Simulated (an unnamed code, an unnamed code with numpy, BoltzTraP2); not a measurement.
# Ca2SeO (invented, started as alpha-NaFeO2): Seebeck coefficient, 900 K against p-type doping, fitted and tested on a withheld row

System: Ca2SeO (invented, started as alpha-NaFeO2), 1 O, 1 Se and 2 Ca in the cell, space group R-3m. Cell as run: a = 6.526, b = 6.526, c = 6.526 Å, angles 32.7, 32.7, 32.7°, 4 atoms. From the study “Band extrema and thermoelectric coefficients of Ca2SeO (invented, started as alpha-NaFeO2)”.

Method: DFT LDA, scalar-relativistic, plane waves, PAW (unnamed code). Settings shared by all rows: cutoff 420 eV. Semilocal functionals usually give gaps that are too small, and light masses that are too light along with them. Spin–orbit coupling is left out, which can shift and split bands of the heavier elements. The structure was built on a prototype and is not known to exist; its stability against other structures was not tested.

Boltzmann transport in rigid bands with a constant relaxation time, without phonon drag. Mean of the diagonal.

Results; the value marked ? is withheld:

```
p-type doping (cm⁻³)  Seebeck coefficient, 900 K (μV/K)
            1.000e17                              294.7
            1.000e18                              662.3
            3.000e18                              579.9
            1.000e19                                  ?
            3.000e19                              384.0
            1.000e20                              282.8
            3.000e20                              194.6
            1.000e21                              107.1
```

Q: Fit the rows given and predict the Seebeck coefficient, 900 K at p-type doping = 1.000e19 cm⁻³.

**Law.** For a non-degenerate semiconductor the Seebeck coefficient moves by (k/e) ln 10 = 198 μV/K for each decade of carriers, a straight line in log10 n. Only rows with |S| over 200 μV/K (a picked bound, near the onset of degeneracy) and past any maximum of |S| are used. In symbols, S = c0 + c1 log10 n, with Seebeck coefficient, 900 K in μV/K.

**Fit.** Least squares on 3 rows: the means are 19.318 for log10 n and 415.567 for the value; the sums about the means are Sxx = 1.19769 and Sxy = -233.77. So c1 = Sxy/Sxx = -195.185 and c0 = 415.567 − c1 × 19.318 = 4186.15.

```
p-type doping (cm⁻³)  log10 n  computed     fit  computed − fit
            3.000e18   18.477     579.9  579.72            0.18
            3.000e19   19.477     384.0  384.53           -0.53
            1.000e20       20     282.8  282.45            0.35
```

The slope is -195 μV/K a decade, 98 % of the non-degenerate 198.

**Prediction.** At p-type doping = 1.000e19 cm⁻³, log10 n = 19, so the law predicts 477.63 μV/K. The computed value is 477.8 μV/K, 0.17 above the prediction (under 0.1 % of it). The row lies between fitted rows, so this is an interpolation.

Wall times in the study that this comes from, which may hold more runs than are used here (unnamed code, LDA, Ca2SeO, 4 atoms, cutoff 420 eV), all on 2 threads of Arm Neoverse V2, shared host:

| run | k-mesh | dense mesh | runs | wall time |
| --- | --- | --- | --- | --- |
| SCF | 6×6×6 | – | 1 | 2.6 s |
| cell relaxation | 6×6×6 | – | 1 | 13 s |
| cell relaxation | 9×9×9 | – | 2 | 18 to 23 s each |
| SCF, dense-mesh levels and bands, from a saved state | 9×9×9 | 18×18×18 | 1 | 26 s |
| SCF and states at listed k-points, from a saved state | 9×9×9 | – | 1 | 10 s |

[Launcher and loader lines and one remark on files are left out of these logs.]

[Logs are printed without paths, hosts, clocks, repeated set-up lines and the standing remarks that a program may print on its own settings, such as how far it seeks lower states.]

[Hosts, paths, dates, database ids (printed as entryN), source tags and the programs' standing remarks are cut or masked in the printed files.]
